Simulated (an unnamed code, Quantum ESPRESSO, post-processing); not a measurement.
Computed results, one entry a study.

**Ballistic transmission: vacuum gap of 6.0 Å between two Pt(100) faces**

The cell holds 16 atoms: 16 Pt. Its edges and angles: a = 2.807 Å, b = 2.807 Å, c = 35.775 Å, α = 90.0°, β = 90.0°, γ = 90.0°. It derives from Pt. Regions: left lead, 8 atoms (8 Pt); right lead, 8 atoms (8 Pt). The structure is stacked along c, and the current runs across the ab planes.

- method: plane-wave DFT, LDA, GBRV ultrasoft pseudopotentials (and 3 further levels or steps)
- program: Quantum ESPRESSO 7.5, the unnamed code and post-processing
- settings of one run: cutoff 40 Ry, smearing, Marzari-Vanderbilt smearing, smearing width 0.01 Ry, SCF threshold 1.00e-7 Ry, gbrv-lda-1.5 potentials, 8×8×1 k-mesh, mpi ranks 4, pools 4, omp threads 1
- notes: The program’s warnings: large negative density. Points with over 2.5 times the mean carry 66 % of T, so the mean leans on few points, and the mesh was not tested. The geometry is as built, not relaxed, and the leads are short. Semilocal functionals lack the image potential in a vacuum gap. Spin-orbit coupling is left out; depending on the atoms that carry the levels of interest, it can split and shift them by tenths of an eV to an eV or more.
- conductance from T at the Fermi level, a cell (G₀ = 2e²/h): 0.00536 G₀
- conductance per area: 5.27 S/μm²
- lead channels per spin: 1.94
- the same conductance by the unnamed code: 0.00581 G₀

The junction conducts 0.00536 G₀ a cell at the Fermi level (LDA, GBRV ultrasoft). At the Fermi level the junction passes 0.28 % of what the leads offer, the tunnelling regime.

Measured cost of this study's runs, whether or not they are used above (LDA, Pt, 16 atoms), on shared hosts:

| program | run | k-mesh | cutoff | hardware | runs | wall time |
| --- | --- | --- | --- | --- | --- | --- |
| unnamed code | SCF and transmission | 8×8×1 | 420 eV | 4 threads of Arm Neoverse V2 | 1 | 26 s |

Each time is that of one step. Some steps read the files of earlier runs, which need not all be listed here.

[Hosts, paths, dates, database ids (printed as entryN), source tags and the programs' standing remarks are cut or masked in the printed files.]

[Maps of the electrostatic potential energy from the unnamed code leave out the sawtooth potential of an applied field or a dipole correction, so their vacuum need not be flat; planar profiles and work functions include it.]
